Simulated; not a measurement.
## 1T-HfO2 on HfC(111): work function and capacitance

Aim: how a film of 1T-HfO2 changes the work function of HfC(111), and how thick it looks to a field.

Calculated with an electronic-structure code; plane-wave DFT, LDA, built-in PAW.

## 1. Set-up

The cell holds 7 atoms: 4 Hf and 3 C. Cell: a = 3.240 Å, b = 3.240 Å, c = 26.118 Å, α = 90.0°, β = 90.0°, γ = 120.0°. Vacuum lies along c.

## 2. The bare metal

The metal alone, strained to the film's lattice, gives the work function from which the change is counted. The dipole correction removes the false field that a one-sided slab makes across the periodic vacuum, so each face gets a flat vacuum level of its own.

input.yaml reads:

```yaml
crystal:
  lattice:
    - [3.24, 0.0, 0.0]
    - [-1.62, 2.8059223083, 0.0]
    - [0.0, 0.0, 26.1179240803]
  atoms:
    - { symbol: Hf, position: [0.66666667, 0.33333333, 0.3445909396] }
    - { symbol: C, position: [0.0, 0.0, 0.3963939598] }
    - { symbol: Hf, position: [0.33333333, 0.66666667, 0.4481969799] }
    - { symbol: C, position: [0.66666667, 0.33333333, 0.5] }
    - { symbol: Hf, position: [0.0, 0.0, 0.5518030201] }
    - { symbol: C, position: [0.33333333, 0.66666667, 0.6036060402] }
    - { symbol: Hf, position: [0.66666667, 0.33333333, 0.6554090604] }
kpoints:
  mp_grid: { grid: [12, 12, 1] }
hamiltonian:
  xc: lda
scf:
  occupations: { method: fermi_dirac, width: 0.1 }
  convergence: { dr2_threshold: 1.0e-09 }
efield:
  axis: 3
  dipole_correction: true
  ramp_position: 0.97
  ramp_width: 0.06
relax:
  f_tol: 0.005
  max_steps: 90
  constraints: [{ sites: [0, 1, 2] }]
output:
  write_potential: true
  write_density: true
  volumetric_format: npy
```

Started as:

```console
> dft run input.yaml --threads 8 --pin off --max-ram 12288MiB --backend cpu --events-out ev --progress --plain --runs-dir out
```

Numbers of over 12 decimals in the logs are rounded to 6 here.

What it wrote:

```text
Engine: dft, aarch64-unknown-linux-gnu
Pseudopotentials: kind: paw
Pseudopotential: Hf, paw, valence charge 26, recommended cutoff 420 eV (normal), Hf.paw
Pseudopotential: C, paw, valence charge 4, recommended cutoff 420 eV (normal), C.paw
Functional definition: SPW92
  exchange = slater_x
  correlation = pw_c
Crystal: 7 atoms, lattice volume = 237.443 Å³
Basis set: ecut = 420 eV, 4743 PW (Γ)
Bands: 70, of which v1, the nominal top of the filled ones, is band 58 counted from 1 (57 counted from 0)
Symmetry: 6 space group operations
k-points: 19 of 144 (time reversal used)
Non-local potential: Hf, projectors of the file, l = 0: 3, l = 1: 2, l = 2: 2, l = 3: 3
Non-local potential: C, projectors of the file, l = 0: 2, l = 1: 2, l = 2: 1
PAW form: soft (Blöchl's): semilocal exchange-correlation on the pseudo side does not see the compensation charge
PAW frozen core: Hf, regenerated for the run's functional, and the local potential with it (the file was generated under x = pbe(κ = 0.804, μ = 0.219515), c = pbe(β = 0.066725))
PAW frozen core: C, regenerated for the run's functional, and the local potential with it (the file was generated under x = pbe(κ = 0.804, μ = 0.219515), c = pbe(β = 0.066725))
PAW one-centre angular grid: Hf, 590 points (default); XC on 64 Gauss nodes
PAW one-centre angular grid: C, 110 points (default); XC on 64 Gauss nodes
Initial density: superposition of atomic densities (neutral atoms: chi_scale 0, normalization atom), corrected by the library's trained network
Initial wavefunctions: pseudopotential atomic-orbital guess
Functional: x = slater, c = lda
SCF iter   1: F=—  HF=-62640.016660 eV  |F-HF|=—  |Δ(HF+E_count)|=         —  Δρ=7.38e-3  dr2=2.20e0  ethr=1.77e-3  p=-0.000 e·Å  D=-5.85e-14 V/Å  ΔV_dip=0.00 eV  dr2_dipole=1.45e-7  V_vac-E_F(+/−)=5.07/5.07 eV  ⟨swp⟩=7.1  Hψ=5227  notcnv=0  defer=11
efield: sawtooth ramp at fractional position 0.9700 (set: `efield.ramp_position`, or a place that a band, a saddle search or an elastic batch's reference lends), width 0.0600; the density the first Hamiltonian is built on has a dipole p = -0.000 e·Å; the dipole correction subtracts the counter field D = -5.85e-14 V/Å, which shifts the + side's vacuum level by +0.00 eV against the − side's; the planar-averaged density in the ramp window peaks in size at 4.0e-5 e/Å³
preconditioner: auto → LDOS  [metal: Δε(μ)=0.054 eV  Ē_g=17.128 eV  σ=0.100 eV  W_gap=0.13  n_scr=62 (ndim 8)  ℏωp=25.0 eV  f_vac=0.542  D(μ)=5.17/eV (n_scr^D=16)  β→1.0]
SCF iter   2: F=—  HF=-62639.878454 eV  |F-HF|=—  |Δ(HF+E_count)|=   1.38e-1  Δρ=3.99e-3  dr2=4.45e-2  ethr=1.77e-3  p=0.000 e·Å  D=2.09e-5 V/Å  ΔV_dip=-0.00 eV  dr2_dipole=1.78e-11  V_vac-E_F(+/−)=4.75/4.75 eV  ⟨swp⟩=2.4  Hψ=1728  notcnv=0  defer=40
SCF iter   3: F=—  HF=-62639.875275 eV  |F-HF|=—  |Δ(HF+E_count)|=   3.18e-3  Δρ=2.55e-3  dr2=2.37e-2  ethr=3.83e-5  p=0.000 e·Å  D=1.00e-5 V/Å  ΔV_dip=-0.00 eV  dr2_dipole=1.05e-7  V_vac-E_F(+/−)=4.76/4.76 eV  ⟨swp⟩=2.4  Hψ=2819  notcnv=0  defer=40
SCF iter   4: F=—  HF=-62639.868711 eV  |F-HF|=—  |Δ(HF+E_count)|=   6.56e-3  Δρ=5.78e-4  dr2=2.00e-3  ethr=2.04e-5  p=0.000 e·Å  D=6.35e-6 V/Å  ΔV_dip=-0.00 eV  dr2_dipole=9.35e-9  V_vac-E_F(+/−)=4.73/4.73 eV  ⟨swp⟩=2.0  Hψ=2396  notcnv=0  defer=40
SCF iter   5: F=—  HF=-62639.868516 eV  |F-HF|=—  |Δ(HF+E_count)|=   1.95e-4  Δρ=2.61e-4  dr2=2.51e-4  ethr=1.73e-6  p=0.000 e·Å  D=3.69e-6 V/Å  ΔV_dip=-0.00 eV  dr2_dipole=6.68e-10  V_vac-E_F(+/−)=4.71/4.71 eV  ⟨swp⟩=2.2  Hψ=2326  notcnv=0  defer=40
SCF iter   6: F=—  HF=-62639.868417 eV  |F-HF|=—  |Δ(HF+E_count)|=   9.91e-5  Δρ=8.58e-5  dr2=2.95e-5  ethr=2.16e-7  p=0.000 e·Å  D=1.86e-6 V/Å  ΔV_dip=-0.00 eV  dr2_dipole=3.19e-10  V_vac-E_F(+/−)=4.70/4.70 eV  ⟨swp⟩=2.7  Hψ=2591  notcnv=0  defer=40
SCF iter   7: F=—  HF=-62639.868435 eV  |F-HF|=—  |Δ(HF+E_count)|=   1.82e-5  Δρ=2.05e-5  dr2=1.29e-6  ethr=2.54e-8  p=0.000 e·Å  D=6.06e-7 V/Å  ΔV_dip=-0.00 eV  dr2_dipole=2.67e-11  V_vac-E_F(+/−)=4.69/4.69 eV  ⟨swp⟩=2.4  Hψ=2341  notcnv=0  defer=40
SCF iter   8: F=—  HF=-62639.868291 eV  |F-HF|=—  |Δ(HF+E_count)|=   1.44e-4  Δρ=9.87e-6  dr2=4.64e-7  ethr=1.11e-9  p=0.000 e·Å  D=2.22e-7 V/Å  ΔV_dip=-0.00 eV  dr2_dipole=1.00e-11  V_vac-E_F(+/−)=4.69/4.69 eV  ⟨swp⟩=2.4  Hψ=2666  notcnv=0  defer=40
SCF iter   9: F=—  HF=-62639.868291 eV  |F-HF|=—  |Δ(HF+E_count)|=   8.16e-8  Δρ=3.37e-6  dr2=2.13e-8  ethr=4.00e-10  p=0.000 e·Å  D=8.11e-8 V/Å  ΔV_dip=-0.00 eV  dr2_dipole=8.87e-13  V_vac-E_F(+/−)=4.69/4.69 eV  ⟨swp⟩=2.2  Hψ=2274  notcnv=0  defer=40
SCF iter  10: F=—  HF=-62639.868291 eV  |F-HF|=—  |Δ(HF+E_count)|=   3.41e-8  Δρ=1.45e-6  dr2=3.52e-9  ethr=1.83e-11  p=0.000 e·Å  D=3.03e-8 V/Å  ΔV_dip=-0.00 eV  dr2_dipole=1.55e-12  V_vac-E_F(+/−)=4.69/4.69 eV  ⟨swp⟩=3.3  Hψ=3258  notcnv=0  defer=40
SCF iter  11: F=-62639.868291 eV  HF=-62639.868291 eV  |F-HF|=1.40e-9  |Δ(HF+E_count)|=   6.79e-9  Δρ=5.89e-7  dr2=7.56e-10  ethr=1.00e-12  p=0.000 e·Å  D=1.65e-8 V/Å  ΔV_dip=-0.00 eV  dr2_dipole=1.01e-14  V_vac-E_F(+/−)=4.69/4.69 eV  ⟨swp⟩=11.8  Hψ=11338  notcnv=0
SCF 1 converged in 11 iterations: F = -62639.868291 eV  dr2 = 7.56e-10
  greatest PAW one-centre occupation: 0.998 electrons in one spin orbital (limit 2), on the Hf atom at site 6 (counted from 0), in its partial waves of l = 3
relax step   1: F+E_penalty+E_count = -62639.86829086 eV  Δ(F+E_penalty+E_count) = +0.000e0 eV  max|allowed force component| = 2.189e0 eV/Å  Δτ_max = 0.0000 Å  (11 SCF iters, accepted)
Initial density: handed on by an earlier stage of this run
Initial wavefunctions: those handed on with the density
iter 1 solved again at ethr=1.81e-4 eV; its pass at ethr=3.10e-3 eV (dr2=2.10e-1 eV) is discarded
SCF iter   1: F=—  HF=-62640.196593 eV  |F-HF|=—  |Δ(HF+E_count)|=         —  Δρ=8.17e-3  dr2=2.12e-1  ethr=1.81e-4  p=0.000 e·Å  D=1.80e-8 V/Å  ΔV_dip=-0.00 eV  dr2_dipole=1.03e-2  V_vac-E_F(+/−)=4.69/4.69 eV  ⟨swp⟩=1.8  Hψ=4616  notcnv=0  defer=39
efield: sawtooth ramp at fractional position 0.9700 (set: `efield.ramp_position`, or a place that a band, a saddle search or an elastic batch's reference lends), width 0.0600; the density the first Hamiltonian is built on has a dipole p = 0.000 e·Å; the dipole correction subtracts the counter field D = 1.80e-8 V/Å, which shifts the + side's vacuum level by -0.00 eV against the − side's; the planar-averaged density in the ramp window peaks in size at 1.5e-7 e/Å³
[...]
SCF iter  12: F=-62640.186878 eV  HF=-62640.186878 eV  |F-HF|=1.02e-9  |Δ(HF+E_count)|=   2.31e-9  Δρ=4.26e-7  dr2=9.47e-10  ethr=1.00e-12  p=-0.006 e·Å  D=-4.54e-3 V/Å  ΔV_dip=0.12 eV  dr2_dipole=3.50e-10  V_vac-E_F(+/−)=4.83/4.71 eV  ⟨swp⟩=11.6  Hψ=11034  notcnv=0
SCF 3 converged in 12 iterations: F = -62640.186878 eV  dr2 = 9.47e-10
relax step   3: F+E_penalty+E_count = -62640.18687785 eV  Δ(F+E_penalty+E_count) = -2.831e-2 eV  max|allowed force component| = 8.818e-1 eV/Å  Δτ_max = 0.1896 Å  (12 SCF iters, accepted)
[...]
relax step   4: F+E_penalty+E_count = -62640.22523362 eV  Δ(F+E_penalty+E_count) = -3.836e-2 eV  max|allowed force component| = 7.498e-2 eV/Å  Δτ_max = 0.0753 Å  (12 SCF iters, accepted)
[...]
relax step   5: F+E_penalty+E_count = -62640.22527566 eV  Δ(F+E_penalty+E_count) = -4.205e-5 eV  max|allowed force component| = 7.667e-2 eV/Å  Δτ_max = 0.0142 Å  (10 SCF iters, accepted)
SCF iter   1: F=—  HF=-62640.225797 eV  |F-HF|=—  |Δ(HF+E_count)|=         —  Δρ=3.74e-4  dr2=3.99e-3  ethr=3.58e-5  p=-0.007 e·Å  D=-5.08e-3 V/Å  ΔV_dip=0.13 eV  dr2_dipole=1.81e-3  V_vac-E_F(+/−)=4.83/4.69 eV  ⟨swp⟩=2.0  Hψ=1849  notcnv=0  defer=46
efield: sawtooth ramp at fractional position 0.9700 (set: `efield.ramp_position`, or a place that a band, a saddle search or an elastic batch's reference lends), width 0.0600; the density the first Hamiltonian is built on has a dipole p = -0.007 e·Å; the dipole correction subtracts the counter field D = -5.08e-3 V/Å, which shifts the + side's vacuum level by +0.13 eV against the − side's; the planar-averaged density in the ramp window peaks in size at 2.0e-7 e/Å³
preconditioner: auto → LDOS  [metal: Δε(μ)=0.017 eV  Ē_g=17.056 eV  σ=0.100 eV  W_gap=0.04  n_scr=62 (ndim 8)  ℏωp=25.0 eV  f_vac=0.556  D(μ)=4.64/eV (n_scr^D=14)  β→1.0]
SCF iter   2: F=—  HF=-62640.225726 eV  |F-HF|=—  |Δ(HF+E_count)|=   7.04e-5  Δρ=2.30e-4  dr2=2.28e-4  ethr=3.44e-6  p=-0.006 e·Å  D=-4.94e-3 V/Å  ΔV_dip=0.13 eV  dr2_dipole=7.55e-7  V_vac-E_F(+/−)=4.82/4.69 eV  ⟨swp⟩=2.0  Hψ=1654  notcnv=0  defer=46
SCF iter   3: F=—  HF=-62640.225698 eV  |F-HF|=—  |Δ(HF+E_count)|=   2.85e-5  Δρ=1.44e-4  dr2=8.29e-5  ethr=1.96e-7  p=-0.007 e·Å  D=-5.01e-3 V/Å  ΔV_dip=0.13 eV  dr2_dipole=1.71e-7  V_vac-E_F(+/−)=4.83/4.69 eV  ⟨swp⟩=2.9  Hψ=2389  notcnv=0  defer=46
SCF iter   4: F=—  HF=-62640.225673 eV  |F-HF|=—  |Δ(HF+E_count)|=   2.47e-5  Δρ=2.49e-5  dr2=6.07e-6  ethr=7.15e-8  p=-0.007 e·Å  D=-5.01e-3 V/Å  ΔV_dip=0.13 eV  dr2_dipole=1.37e-6  V_vac-E_F(+/−)=4.83/4.69 eV  ⟨swp⟩=2.0  Hψ=2076  notcnv=0  defer=46
SCF iter   5: F=—  HF=-62640.225531 eV  |F-HF|=—  |Δ(HF+E_count)|=   1.42e-4  Δρ=9.44e-6  dr2=7.14e-7  ethr=5.23e-9  p=-0.007 e·Å  D=-5.02e-3 V/Å  ΔV_dip=0.13 eV  dr2_dipole=1.56e-7  V_vac-E_F(+/−)=4.83/4.70 eV  ⟨swp⟩=2.0  Hψ=2041  notcnv=0  defer=46
SCF iter   6: F=—  HF=-62640.225531 eV  |F-HF|=—  |Δ(HF+E_count)|=   7.57e-8  Δρ=3.84e-6  dr2=5.50e-8  ethr=6.15e-10  p=-0.007 e·Å  D=-5.04e-3 V/Å  ΔV_dip=0.13 eV  dr2_dipole=2.13e-9  V_vac-E_F(+/−)=4.83/4.70 eV  ⟨swp⟩=2.0  Hψ=2221  notcnv=0  defer=46
SCF iter   7: F=—  HF=-62640.225531 eV  |F-HF|=—  |Δ(HF+E_count)|=   2.16e-8  Δρ=1.79e-6  dr2=1.65e-8  ethr=4.74e-11  p=-0.007 e·Å  D=-5.05e-3 V/Å  ΔV_dip=0.13 eV  dr2_dipole=2.83e-9  V_vac-E_F(+/−)=4.83/4.70 eV  ⟨swp⟩=2.1  Hψ=2352  notcnv=0  defer=46
SCF iter   8: F=—  HF=-62640.225531 eV  |F-HF|=—  |Δ(HF+E_count)|=   7.50e-9  Δρ=7.14e-7  dr2=1.08e-9  ethr=1.42e-11  p=-0.007 e·Å  D=-5.06e-3 V/Å  ΔV_dip=0.13 eV  dr2_dipole=9.70e-11  V_vac-E_F(+/−)=4.83/4.70 eV  ⟨swp⟩=2.2  Hψ=2364  notcnv=0  defer=46
SCF iter   9: F=-62640.225531 eV  HF=-62640.225531 eV  |F-HF|=3.49e-10  |Δ(HF+E_count)|=   2.18e-9  Δρ=2.76e-7  dr2=4.20e-10  ethr=1.00e-12  p=-0.007 e·Å  D=-5.06e-3 V/Å  ΔV_dip=0.13 eV  dr2_dipole=7.48e-11  V_vac-E_F(+/−)=4.83/4.70 eV  ⟨swp⟩=11.4  Hψ=10746  notcnv=0
SCF 6 converged in 9 iterations: F = -62640.225531 eV  dr2 = 4.20e-10
relax step   6: F+E_penalty+E_count = -62640.22553122 eV  Δ(F+E_penalty+E_count) = -2.556e-4 eV  max|allowed force component| = 2.146e-3 eV/Å  Δτ_max = 0.0062 Å  (9 SCF iters, accepted)
NSCF: frozen V_eff on 19 k-points
the band table was solved once a step of the walk had ended and its energy, with any forces and stress, was formed, with the checks that follow a solve (6427 applications of the Hamiltonian). They found nothing against the state; the energy, forces and stress were not computed again (output.eigenvalues in the input reference)
WARN: The output density's exchange-correlation potential varies sharply where the density is thin. Do not read a vacuum level from v_tot or v_xc, or from such a field of the output density. On a cell that repeats whose density bears no net charge and no dipole along the vacuum's axis use v_es (v_loc + v_h of the components); under efield.dipole_correction with no amplitude use v_es + v_field, which holds any externa [...]
SCF converged after 9 iterations
Free energy (F): -62640.225531 eV
Harris-Foulkes:  -62640.225531 eV  (|F-HF|=3.49e-10)
Internal energy: -62640.074843 eV  (E = F + TS)
E sigma→0 (E₀):  -62640.150187 eV
Entropy (-TS):   -0.150689 eV (-21.527 meV/atom)
Fermi energy:    5.539897 eV
Dipole field:    D = -0.005047 V/Å  (p = -0.006623 e·Å, saw-weighted, corrected)
Work function:   Φ+ = 4.8272 eV   Φ− = 4.6954 eV
Levels:          The Fermi level and band energies are counted from a zero that moves with the ramp; work functions are not
--- Per-component energies (eV) ---
  E_band       = -1346.283467
  E_kinetic    = 1966.765301
  E_local      = -243838.589537  (includes V_loc(G=0)·N_el)
  E_nonlocal   = -4845.241755
  E_hartree    = 120492.560005
  E_xc         = -1335.769929
  E_vxc        = -1247.567089  (∫ρ·V_xc dr)
  E_paw        = -27018.843888  (= ΣΔE_a)
  E_vpaw       = 5633.286522  (= ΣTr[D̂ρ^β])
  E_aug_tail   = 0.000018  (compensation charges beyond the density's cutoff)
  E_efield     = 0.000017  (sawtooth field / dipole correction)
  E_vefield    = -0.061180  (∫n·V_field dr)
  E_ewald      = 91929.027457
  E_core_change = 10.017468  (= ΣΔE_core)
  E_smearing   = -0.150689  (= −TS)
  E_closure    = -0.000000  (closes the sum)
  Σ components = -62640.225531   (vs F -62640.225531, Δ=0.00e0)
--- Forces (eV/Å), atoms counted from 1 ---
  atom   1  Hf    -0.00000000     0.00000000     2.39468634
  atom   2  C      0.00000000    -0.00000000    -1.78446189
  atom   3  Hf     0.00000000     0.00000000    -0.60884596
  atom   4  C     -0.00000000     0.00000000    -0.00006536
  atom   5  Hf     0.00000000    -0.00000000    -0.00022140
  atom   6  C     -0.00000000     0.00000000    -0.00214555
  atom   7  Hf     0.00000000    -0.00000000     0.00121019
  max |Σ_I F_I| component: 1.56e-4 eV/Å
--- Band table (eV; the first three rows and the last of 19) ---
  k-point 0: bands = [... 54 lower, 4.4811, 4.4811, 4.7865, 5.0695, 6.2424, 6.6021, 6.6021, 7.6057, ... 8 higher]
  k-point 1: bands = [... 54 lower, 3.9775, 4.4045, 4.8802, 5.1031, 6.1309, 6.4530, 6.7569, 7.1606, ... 8 higher]
  k-point 2: bands = [... 54 lower, 3.4710, 4.2211, 4.8216, 5.0963, 5.4841, 6.5180, 6.8005, 7.2172, ... 8 higher]
  k-point 18: bands = [... 54 lower, 2.7314, 2.9705, 5.4703, 5.5441, 5.9412, 6.1920, 7.9331, 8.6414, ... 8 higher]
--- Relaxed structure (6 steps of the walk, 6 accepted, 0 SCFs on fresh bases) ---
  F+E_penalty+E_count = -62640.22553122 eV   max|allowed force component| = 2.146e-3 eV/Å
  atoms:
    - { symbol: Hf, position: [0.666667, 0.333333, 0.344591] }
    - { symbol: C, position: [5.2112509285377527e-17, 5.286776313154905e-17, 0.396394] }
    - { symbol: Hf, position: [0.333333, 0.666667, 0.448197] }
    - { symbol: C, position: [0.666667, 0.333333, 0.498054] }
    - { symbol: Hf, position: [5.382990145078758e-17, 5.286776313154979e-17, 0.546046] }
    - { symbol: C, position: [0.333333, 0.666667, 0.601525] }
    - { symbol: Hf, position: [0.666667, 0.333333, 0.643926] }
```

Wall time 27 s (8 threads of Arm Neoverse V2, shared host); peak memory 1.1 GiB.

The steps of the relaxation:

| step | energy less that of the first step (eV) | largest force component (eV/Å) |
| --- | --- | --- |
| 1 | 0.0000 | 2.1887 |
| 2 | -0.2903 | 1.2015 |
| 3 | -0.3186 | 0.8818 |
| 4 | -0.3569 | 0.0750 |
| 5 | -0.3570 | 0.0767 |
| 6 | -0.3572 | 0.0021 |

The run keeps the 6 symmetry operations that it works with, so distortions that break them were not tested.

The atoms that moved most (Å):

| atom | dx | dy | dz | length |
| --- | --- | --- | --- | --- |
| Hf7 | 0.000 | 0.000 | -0.300 | 0.300 |
| Hf5 | 0.000 | 0.000 | -0.150 | 0.150 |
| C6 | 0.000 | 0.000 | -0.054 | 0.054 |
| C4 | 0.000 | 0.000 | -0.051 | 0.051 |

Final coordinates:

```cif
data_structure
_symmetry_space_group_name_H-M 'P 1'
_symmetry_Int_Tables_number 1
_cell_length_a 3.2400
_cell_length_b 3.2400
_cell_length_c 26.1179
_cell_angle_alpha 90.000
_cell_angle_beta 90.000
_cell_angle_gamma 120.000
_cell_volume 237.44
loop_
_atom_site_label
_atom_site_type_symbol
_atom_site_fract_x
_atom_site_fract_y
_atom_site_fract_z
_atom_site_occupancy
Hf1 Hf 0.66667 0.33333 0.34459 1
C2 C 0.00000 0.00000 0.39639 1
Hf3 Hf 0.33333 0.66667 0.44820 1
C4 C 0.66667 0.33333 0.49805 1
Hf5 Hf 0.00000 0.00000 0.54605 1
C6 C 0.33333 0.66667 0.60153 1
Hf7 Hf 0.66667 0.33333 0.64393 1
```

Numbers from this step:

- energy at zero smearing: -62640.1502 eV
- work function, upper face: 4.827 eV
- work function, lower face: 4.695 eV
- dipole along the normal: -0.006623 e·Å
- step between the vacuum levels: 0.1318 eV

Running mean over 2.706 and then 5.419 Å of the planar mean; the ramp of the sawtooth is left out. Electron's electrostatic potential energy less the Fermi level against z:

| z (Å) | electron's electrostatic potential energy less the Fermi level (eV) |
| --- | --- |
| 4 | 4.58 |
| 5 | 3.91 |
| 6 | 2.19 |
| 7 | -0.188 |
| 8 | -2.69 |
| 9 | -5.13 |
| 10 | -7.36 |
| 11 | -8.67 |
| 12 | -9.05 |
| 13 | -9.18 |
| 14 | -9.31 |
| 15 | -8.91 |
| 16 | -7.39 |
| 17 | -5.05 |
| 18 | -2.48 |
| 19 | 0.206 |
| 20 | 2.64 |
| 21 | 4.22 |
| 22 | 4.74 |
| 23 | 4.81 |

The relaxation took 6 steps and lowered the energy by 0.36 eV; the largest force on the free atoms ends at 0.0021 eV/Å.

The work function of the upper face is 4.83 eV.

(Part 1 of 6 ends here.)

[Logs are printed without paths, hosts, clocks, repeated set-up lines and the standing remarks that a program may print on its own settings, such as how far it seeks lower states.]

[Hosts, paths, dates, database ids (printed as entryN), source tags and the programs' standing remarks are cut or masked in the printed files.]

[Maps of the electrostatic potential energy from the program leave out the sawtooth potential of an applied field or a dipole correction, so their vacuum need not be flat; planar profiles and work functions include it.]
